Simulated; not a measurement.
## A bimetallic surface: Li on Mo(100), under the top layer, both faces: cost of one run

DFT, PBE, plane-wave PAW, default files, scalar-relativistic. The cell holds 20 atoms.

input.yaml reads:

```yaml
crystal:
  lattice:
    - [6.32, 0.0, 0.0]
    - [0.0, 6.32, 0.0]
    - [0.0, 0.0, 20.32]
  atoms:
    - { symbol: Mo, position: [0.0, 0.0, 0.655511811] }
    - { symbol: Mo, position: [0.5, 0.0, 0.655511811] }
    - { symbol: Mo, position: [0.0, 0.5, 0.655511811] }
[... 11 atom lines left out ...]
    - { symbol: Li, position: [0.25, 0.75, 0.422244094] }
    - { symbol: Li, position: [0.75, 0.75, 0.422244094] }
    - { symbol: Mo, position: [0.0, 0.0, 0.344488189] }
    - { symbol: Mo, position: [0.5, 0.0, 0.344488189] }
    - { symbol: Mo, position: [0.0, 0.5, 0.344488189] }
    - { symbol: Mo, position: [0.5, 0.5, 0.344488189] }
kpoints:
  mp_grid: { grid: [6, 6, 1] }
scf:
  occupations: { method: fermi_dirac, width: 0.05 }
  n_extra_bands: 16
hamiltonian:
  xc: pbe
  pseudopotentials: { kind: paw }
output:
  forces: true
  write_potential: true
  volumetric_format: []
relax:
  f_tol: 0.03
  max_steps: 45
  constraints: [{ sites: [8, 9, 10, 11] }]
```

Started as:

```bash
dft run input.yaml --threads 4 --pin off --max-ram 14336MiB --backend cpu --events-out ev --progress --plain --runs-dir out
```

The cutoff in use is 420 eV. For reference, a run of the same kind (5 atoms, 28 k-points, 47 bands and 3,987 plane waves; 35 SCF cycles) took 15 s and 0.64 GiB on the same hardware.

In doubt: too few empty bands were carried (in some of the runs), so the values of those runs are not to be relied on.

Q: Estimate wall time and peak memory on 4 threads of Arm Neoverse V2, shared host.

A cutoff of 420 eV is a sphere of radius 10.5 Å⁻¹, so a cell of 812 Å³ holds about V·G³/6π² = 15,862 plane waves. At two electrons a band, the 192 electrons need 96 bands, and 16 more are carried. Symmetry cuts the 6×6×1 mesh from 36 to 10 points. The run has 10 k-points, 112 bands and 15,863 plane waves. Taking the work of a cycle as k-points × spins × bands × plane waves, that is 3.4 times the reference, or 52 s at the reference's 35 cycles. The run needed 45 SCF cycles over 7 ionic steps, which makes it about 67 s. One copy of the wavefunctions takes 0.26 GiB at 16 bytes a coefficient, against 0.078 GiB in the reference; grids, projectors and work arrays come on top. Measured: about 77 s, with a peak of 2.4 GiB. The estimate holds within 25 %.

[Logs are printed without paths, hosts, clocks, repeated set-up lines and the standing remarks that a program may print on its own settings, such as how far it seeks lower states.]

[Hosts, paths, dates, database ids (printed as entryN), source tags and the programs' standing remarks are cut or masked in the printed files.]

[Maps of the electrostatic potential energy from the program leave out the sawtooth potential of an applied field or a dipole correction, so their vacuum need not be flat; work functions include it.]
